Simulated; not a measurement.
# Simulated STM of Pb(111)-(2x2)-Cl, bridge site, part 3 of 4

What would an STM show on Pb(111)-(2x2)-Cl, bridge site at several biases?

Plane-wave DFT, PBE, built-in PAW (the session's first sound run).

So far, work function, upper face (eV): step 2 (relaxation) 5.20.

**3. Images and spectra (continued)**

Level of this step: plane-wave DFT, PBE, built-in PAW; Tersoff-Hamann images.

Band density in the ca plane at fractional y = 0.000, with atoms of Pb and Cl within 0.2 Å of it.

Ten steps, logarithmic in the rise over the least value, from '0' (0.00 Å⁻³) to '9' (0.18 Å⁻³), each cell a mean:
```
66665544556666655467766532100000000000000000
66666555566666654456677532100000000000000000
66666655667766655566776532100000000000000000
66677666677776655566765432100000000000000000
66677666677776655566665432100000000000000000
66677666677776655566765432100000000000000000
66666655667766655566776532100000000000000000
66666555566666654456677532100000000000000000
66665544556666655467766532100000000000000000
66655544556666666576566432221000000000000000
66665555566666667666564344443110000000000000
66666555666766667776653567764310000000000000
66777666677776667777534799986421000000000000
66777666677766666776526998997421000000000000
66777666677766666776526998997421000000000000
66777666677776667777534799986421000000000000
66666555666766667776653567764310000000000000
66665555566666667666564344442100000000000000
66655544556666666576566432221000000000000000
```
Columns run along c (16.0 Å, from fractional 0.38 to 0.97 of the cell), rows up along a (7.0 Å). Atoms in or near the plane, at fractional coordinates: Pb at (0.63, 0.00), Pb at (0.63, 0.50), Cl at (0.72, 0.25).

By hand: a state at energy E under a flat barrier decays with κ = 0.512 √(barrier in eV) Å⁻¹. For the window at +0.3 V the mean barrier is 5.21 − (+0.15) = 5.06 eV, so κ = 1.15 Å⁻¹ for states at the zone centre; the fit gives 1.28 Å⁻¹. It is larger, as for states with momentum along the surface, which decay faster.

Over the biases and setpoints the corrugation runs from 0.72 to 1.9 Å.

**4. Another functional: hamiltonian.xc = "rpbe"**

This step: plane-wave DFT, RPBE, built-in PAW; Tersoff-Hamann images, but for the change named below.

The geometry is kept and the functional is RPBE; other changes against the main runs: but for the change named below files.

input.yaml

```yaml
crystal:
  lattice:
    - [7.0003571337, 0.0, 0.0]
    - [3.5001785669, 6.0624871134, 0.0]
    - [0.0, 0.0, 27.3994673425]
  atoms:
    - { symbol: Pb, position: [0.0, 0.0, 0.3102250089] }
    - { symbol: Pb, position: [0.0, 0.5, 0.3102250089] }
    - { symbol: Pb, position: [0.5, 0.0, 0.3102250089] }
    - { symbol: Pb, position: [0.5, 0.5, 0.3102250089] }
    - { symbol: Pb, position: [0.166666665, 0.16666667, 0.4145293662] }
    - { symbol: Pb, position: [0.166666665, 0.66666667, 0.4145293662] }
    - { symbol: Pb, position: [0.666666665, 0.16666667, 0.4145293662] }
    - { symbol: Pb, position: [0.666666665, 0.66666667, 0.4145293662] }
    - { symbol: Pb, position: [0.3372939969, 0.3342560464, 0.5236088252] }
    - { symbol: Pb, position: [0.331308963, 0.8373820741, 0.5257321439] }
    - { symbol: Pb, position: [0.8284499566, 0.3342560464, 0.5236088252] }
    - { symbol: Pb, position: [0.8375230682, 0.8249538637, 0.5213379426] }
    - { symbol: Pb, position: [0.0018581289, -0.0045841354, 0.6336191102] }
    - { symbol: Pb, position: [-0.0011691531, 0.5023383061, 0.6256625658] }
    - { symbol: Pb, position: [0.5027260065, -0.0045841354, 0.6336191102] }
    - { symbol: Pb, position: [0.5044308462, 0.4911383076, 0.6280045148] }
    - { symbol: Cl, position: [0.2481973946, 0.0036052109, 0.715787568] }
kpoints:
  mp_grid: { grid: [12, 12, 1] }
hamiltonian:
  xc: rpbe
scf:
  occupations: { method: fermi_dirac, width: 0.05 }
  convergence: { dr2_threshold: 1.0e-09 }
  n_extra_bands: 33
efield:
  axis: 3
  dipole_correction: true
  ramp_position: 0.97
  ramp_width: 0.06
output:
  band_densities: [{ e_range: [-1.0, 0] }, { e_range: [0, 1.0] }]
  write_potential: true
  write_density: true
  volumetric_format: npy
```

Run with:

```bash
$ dft run input.yaml --threads 4 --pin off --max-ram 12288MiB --backend cpu --events-out ev --progress --plain --runs-dir out
```

Numbers of over 12 decimals in the logs are rounded to 6 here.

The program printed:

```text
[...]
Crystal: 17 atoms, lattice volume = 1162.822 Å³
Basis set: ecut = 420 eV, 22765 PW (Γ)
Bands: 149, of which v1, the nominal top of the filled ones, is band 116 counted from 1 (115 counted from 0)
Symmetry: 2 space group operations
[...]
k-points: 43 of 144 (time reversal used)
[...]
SCF iter   1: F=—  HF=-191830.311350 eV  |F-HF|=—  |Δ(HF+E_count)|=         —  Δρ=1.77e-3  dr2=3.26e-1  ethr=1.77e-3  p=-0.273 e·Å  D=-4.25e-2 V/Å  ΔV_dip=1.16 eV  dr2_dipole=1.90e-1  V_vac-E_F(+/−)=4.77/3.60 eV  ⟨swp⟩=6.8  Hψ=25978  notcnv=0  defer=498
[...]
SCF iter  10: F=-191830.295072 eV  HF=-191830.295072 eV  |F-HF|=2.91e-10  |Δ(HF+E_count)|=  6.11e-10  Δρ=1.14e-7  dr2=2.51e-10  ethr=1.00e-12  p=-0.337 e·Å  D=-5.25e-2 V/Å  ΔV_dip=1.44 eV  dr2_dipole=9.73e-12  V_vac-E_F(+/−)=5.09/3.65 eV  ⟨swp⟩=14.6  Hψ=33651  notcnv=0
SCF 1 converged in 10 iterations: F = -191830.295072 eV  dr2 = 2.51e-10
[...]
SCF converged after 10 iterations
Free energy (F): -191830.295072 eV
[...]
Internal energy: -191830.223715 eV  (E = F + TS)
E sigma→0 (E₀):  -191830.259394 eV
Entropy (-TS):   -0.071356 eV (-4.197 meV/atom)
Fermi energy:    2.268356 eV
Dipole field:    D = -0.052478 V/Å  (p = -0.337230 e·Å, saw-weighted, corrected)
Work function:   Φ+ = 5.0925 eV   Φ− = 3.6546 eV
[...]
--- Band table (eV; the first three rows and the last of 43) ---
  k-point 0: bands = [... 112 lower, 0.3883, 1.1824, 3.0330, 3.1454, 3.2171, 3.3172, 3.4541, 3.4810, ... 29 higher]
  k-point 1: bands = [... 112 lower, 0.5053, 1.2138, 2.7222, 2.9821, 3.0697, 3.3662, 3.6144, 3.6257, ... 29 higher]
  k-point 2: bands = [... 112 lower, 0.9157, 1.3160, 2.2593, 2.7630, 2.8497, 3.4336, 3.6779, 3.7684, ... 29 higher]
  k-point 42: bands = [... 112 lower, 1.5473, 1.7488, 1.9274, 2.1058, 2.2386, 2.6117, 2.6554, 3.0281, ... 29 higher]
--- Band densities, each state counted as filled ---
  window                                       electrons  max residual (eV)  cut levels
  e_range: [-1, 0]                              9.583333             3.1e-6           0
  e_range: [0, 1]                               8.486111             7.2e-5           0
```

Wall time 3 min (4 threads of AMD EPYC 9R14 (Zen 4), shared host); peak memory 8.8 GiB; 12 min of CPU time.

This step gave:

| Quantity | Value |
| --- | --- |
| energy at zero smearing | -191830.2594 eV |
| work function, upper face | 5.092 eV |
| work function, lower face | 3.655 eV |
| dipole along the normal | -0.3372 e·Å |
| decay constant at -1 V | 1.316 Å⁻¹ |
| decay constant at +1 V | 1.240 Å⁻¹ |
| step between the vacuum levels | 1.438 eV |

Tip height over the top atom over a1 and a2. Constant current at the density 8.969e-06 e/Å^3, sample bias -1 V.

Ten even steps from '_' (2.02 Å) to '@' (3.61 Å):
```
**##%%%%@@@@@@@@@@@@%%%%##**++--::..____..::--++
++**##%%@@@@@@@@@@@@@@%%##**++==::..______..::==
==++**##%%%%@@@@@@@@%%%%##**++==--..________..--
--==++**##%%%%%%@@%%%%%%##**++==--..__________..
::--==++**####%%%%%%%%####**++==--::____________
__::--==++**##############**++==--::____________
____..--==++++************++++==--..____________
______..::--==++++++++++++++==--::..____________
________..::::--============--::::..____________
____________..::::----------::::..______________
________________....::::::::....________________
....________________..........________________..
::::......________________________________......
--------::::..__________________________..::::--
==========--::::..____________________..::::--==
++++++++++++==--::..__________________..::--==++
************++++==--....____________....--==++++
##############**++==--::..__________..::--==++**
####%%%%%%%%####**++==--::..________..::--==++**
##%%%%%%@@%%%%%%##**++==--::..______..::--==++**
##%%%%@@@@@@@@%%%%##**++==--..________..--==++**
##%%@@@@@@@@@@@@@@%%##**++==::..______..::==++**
##%%%%@@@@@@@@@@@@%%%%##**++--::..____..::--++**
##%%%%@@@@@@@@@@@@@@%%%%##++==::..______..::==++
```
Columns: a1 from 0 to 0.958; rows upwards: a2 from 0 to 0.958.

Tip height over the top atom over a1 and a2. Constant current at the density 5.958e-06 e/Å^3, sample bias +1 V.

Ten even steps from '_' (2.23 Å) to '@' (3.62 Å):
```
**##%%%%@@@@@@@@@@@@%%%%##**==--::........::--==
++**##%%%%@@@@@@@@@@%%%%##**++--::..........::--
==++**##%%%%@@@@@@@@%%%%##**++==::::........::::
--==++**####%%%%%%%%%%####**++==--::..........::
::::==++****####%%%%####****++==::::............
....::--==++****######****++==--::..............
__....::--====++++****++++====--::....__________
______....::----==========----::....____________
__________....::::--------::::....______________
______________......::::::......________________
__________________............__________________
______________________......____________________
________________________....____________________
..........________________..________________....
--------::::....__________....__________....::::
==========----::....______......______....::----
++++****++++====--::....................::--====
****######****++==--::..................::--==++
**####%%%%####****++==::::............::::==++**
####%%%%%%%%%%####**++==--::..........::--==++**
##%%%%@@@@@@@@%%%%##**++==::::........::::==++**
##%%%%@@@@@@@@@@%%%%##**++--::..........::--++**
##%%%%@@@@@@@@@@@@%%%%##**==--::........::--==**
**##%%@@@@@@@@@@@@@@%%##**++==::::......::::==++
```
Columns: a1 from 0 to 0.958; rows upwards: a2 from 0 to 0.958.

The work function comes to 5.09 eV, -0.11 eV from the first level.

**5. Another functional: hamiltonian.xc = "r2scan"**

This step: plane-wave DFT, r2SCAN, built-in PAW; Tersoff-Hamann images, but for the change named below.

The geometry is kept and the functional is r2SCAN; other changes against the main runs: but for the change named below files and cutoff 420 → 500.

Edit input.yaml of step 4 so:

```diff
@@ -26,3 +26,3 @@
 hamiltonian:
-  xc: rpbe
+  xc: r2scan
 scf:
```

The program printed:

```text
[...]
Crystal: 17 atoms, lattice volume = 1162.822 Å³
Basis set: ecut = 500 eV, 29517 PW (Γ), exchange–correlation on 216×216×800 points (64 copies of the dense FFT grid, shifted against one another)
Bands: 149, of which v1, the nominal top of the filled ones, is band 116 counted from 1 (115 counted from 0)
Symmetry: 2 space group operations
[...]
k-points: 43 of 144 (time reversal used)
[...]
SCF iter   1: F=—  HF=-191817.342815 eV  |F-HF|=—  |Δ(HF+E_count)|=         —  Δρ=4.51e-3  dr2=4.11e-1  dr2_τ=1.44e-2  ethr=1.77e-3  p=-0.273 e·Å  D=-4.25e-2 V/Å  ΔV_dip=1.16 eV  dr2_dipole=1.59e-1  V_vac-E_F(+/−)=4.98/3.81 eV  ⟨swp⟩=6.5  Hψ=25517  notcnv=0  defer=546
[...]
SCF iter  11: F=-191817.326351 eV  HF=-191817.326351 eV  |F-HF|=3.20e-10  |Δ(HF+E_count)|=  4.07e-10  Δρ=1.29e-7  dr2=3.03e-10  dr2_τ=1.03e-11  ethr=1.00e-12  p=-0.340 e·Å  D=-5.29e-2 V/Å  ΔV_dip=1.45 eV  dr2_dipole=7.46e-12  V_vac-E_F(+/−)=5.31/3.86 eV  ⟨swp⟩=4.3  Hψ=18553  notcnv=0
SCF 1 converged in 11 iterations: F = -191817.326351 eV  dr2 = 3.03e-10
[...]
WARN: The input density's exchange-correlation potential varies sharply where the density is thin. Do not read a vacuum level from v_tot or v_xc, or from such a field of the output density. On a cell that repeats whose density bears no net charge and no dipole along the vacuum's axis use v_es (v_loc + v_h of the components); under efield.dipole_correction with no amplitude use v_es + v_field, which holds any external [...]
SCF converged after 11 iterations
Free energy (F): -191817.326351 eV
[...]
Internal energy: -191817.257990 eV  (E = F + TS)
E sigma→0 (E₀):  -191817.292171 eV
Entropy (-TS):   -0.068361 eV (-4.021 meV/atom)
Fermi energy:    2.055228 eV
Dipole field:    D = -0.052889 V/Å  (p = -0.339870 e·Å, saw-weighted, corrected)
Work function:   Φ+ = 5.3123 eV   Φ− = 3.8632 eV
[...]
--- Band table (eV; the first three rows and the last of 43) ---
  k-point 0: bands = [... 112 lower, 0.0556, 0.9200, 2.8309, 2.9695, 3.0433, 3.2043, 3.2831, 3.3142, ... 29 higher]
  k-point 1: bands = [... 112 lower, 0.1833, 0.9527, 2.5220, 2.7926, 2.8905, 3.2689, 3.4444, 3.4595, ... 29 higher]
  k-point 2: bands = [... 112 lower, 0.6298, 1.0597, 2.0457, 2.5613, 2.6580, 3.3422, 3.5136, 3.6003, ... 29 higher]
  k-point 42: bands = [... 112 lower, 1.2715, 1.5132, 1.6985, 1.8830, 2.0163, 2.4458, 2.4969, 2.8412, ... 29 higher]
--- Band densities, each state counted as filled ---
  window                                       electrons  max residual (eV)  cut levels
  e_range: [-1, 0]                              9.111111             4.6e-6           0
  e_range: [0, 1]                               7.986111             5.0e-4           0
```

Elapsed: 4.7 min, on 4 threads; peak memory 10 GiB.

Numbers from this step:

- energy at zero smearing: -191817.2922 eV
- work function, upper face: 5.312 eV
- work function, lower face: 3.863 eV
- dipole along the normal: -0.3399 e·Å
- decay constant at -1 V: 1.360 Å⁻¹
- decay constant at +1 V: 1.286 Å⁻¹
- step between the vacuum levels: 1.449 eV

Tip height over the top atom over a1 and a2. Constant current at the density 5.008e-06 e/Å^3, sample bias -1 V.

Values in Å, 12 rows by 16 columns, each cell a mean:
```
3.04 3.26 3.42 3.53 3.57 3.56 3.49 3.36 3.17 2.91 2.56 2.29 2.15 2.19 2.39 2.70
2.73 3.00 3.22 3.37 3.45 3.48 3.45 3.35 3.21 2.98 2.67 2.37 2.17 2.12 2.19 2.39
2.36 2.63 2.89 3.10 3.23 3.29 3.30 3.24 3.13 2.95 2.68 2.40 2.18 2.10 2.10 2.16
2.13 2.25 2.45 2.69 2.87 2.99 3.04 3.02 2.94 2.80 2.57 2.34 2.17 2.10 2.09 2.09
2.11 2.11 2.15 2.26 2.41 2.54 2.63 2.66 2.63 2.53 2.38 2.23 2.14 2.10 2.10 2.11
2.19 2.17 2.14 2.13 2.15 2.21 2.28 2.32 2.32 2.28 2.21 2.15 2.12 2.13 2.16 2.19
2.45 2.44 2.38 2.28 2.19 2.14 2.14 2.16 2.18 2.17 2.15 2.13 2.14 2.22 2.32 2.40
2.81 2.83 2.80 2.69 2.53 2.36 2.21 2.15 2.14 2.14 2.14 2.15 2.21 2.37 2.55 2.70
3.09 3.16 3.16 3.11 2.99 2.81 2.56 2.32 2.19 2.14 2.13 2.16 2.26 2.50 2.75 2.95
3.24 3.34 3.39 3.37 3.30 3.17 2.97 2.69 2.42 2.22 2.15 2.16 2.27 2.53 2.82 3.06
3.29 3.42 3.50 3.53 3.49 3.41 3.26 3.03 2.75 2.43 2.22 2.16 2.23 2.47 2.78 3.06
3.22 3.40 3.51 3.58 3.58 3.53 3.43 3.25 3.02 2.70 2.38 2.20 2.18 2.33 2.63 2.95
```
Columns: a1 from 0 to 0.963; rows upwards: a2 from 0 to 0.963.

Tip height over the top atom over a1 and a2. Constant current at the density 3.594e-06 e/Å^3, sample bias +1 V.

Values in Å, 12 rows by 16 columns, each cell a mean:
```
3.06 3.27 3.43 3.54 3.58 3.57 3.50 3.37 3.19 2.94 2.67 2.49 2.42 2.44 2.56 2.77
2.78 3.02 3.22 3.37 3.46 3.48 3.45 3.36 3.21 3.00 2.73 2.53 2.42 2.40 2.43 2.54
2.49 2.67 2.88 3.08 3.21 3.28 3.29 3.23 3.12 2.94 2.70 2.51 2.40 2.37 2.37 2.40
2.34 2.38 2.49 2.67 2.83 2.94 3.00 2.98 2.90 2.76 2.57 2.42 2.34 2.34 2.34 2.34
2.30 2.28 2.27 2.31 2.41 2.51 2.59 2.62 2.58 2.50 2.38 2.30 2.27 2.28 2.30 2.31
2.29 2.27 2.24 2.22 2.24 2.29 2.35 2.39 2.39 2.36 2.30 2.25 2.22 2.23 2.26 2.28
2.38 2.37 2.34 2.28 2.25 2.26 2.30 2.34 2.36 2.35 2.32 2.28 2.25 2.25 2.30 2.35
2.71 2.73 2.70 2.61 2.48 2.38 2.33 2.34 2.35 2.36 2.35 2.33 2.32 2.38 2.49 2.61
3.05 3.11 3.12 3.06 2.95 2.78 2.58 2.44 2.38 2.37 2.36 2.37 2.40 2.53 2.72 2.90
3.23 3.33 3.38 3.36 3.29 3.16 2.96 2.73 2.53 2.41 2.38 2.38 2.44 2.60 2.83 3.05
3.29 3.43 3.51 3.53 3.50 3.42 3.26 3.05 2.80 2.56 2.43 2.40 2.44 2.58 2.82 3.07
3.24 3.41 3.53 3.59 3.60 3.55 3.44 3.27 3.05 2.77 2.54 2.44 2.43 2.51 2.72 2.98
```
Columns: a1 from 0 to 0.963; rows upwards: a2 from 0 to 0.963.

The work function comes to 5.31 eV, +0.10 eV from the first level.

(Part 3 of 4 ends here.)

[Logs are printed without paths, hosts, clocks, repeated set-up lines and the standing remarks that a program may print on its own settings, such as how far it seeks lower states.]

[Hosts, paths, dates, database ids (printed as entryN), source tags and the programs' standing remarks are cut or masked in the printed files.]
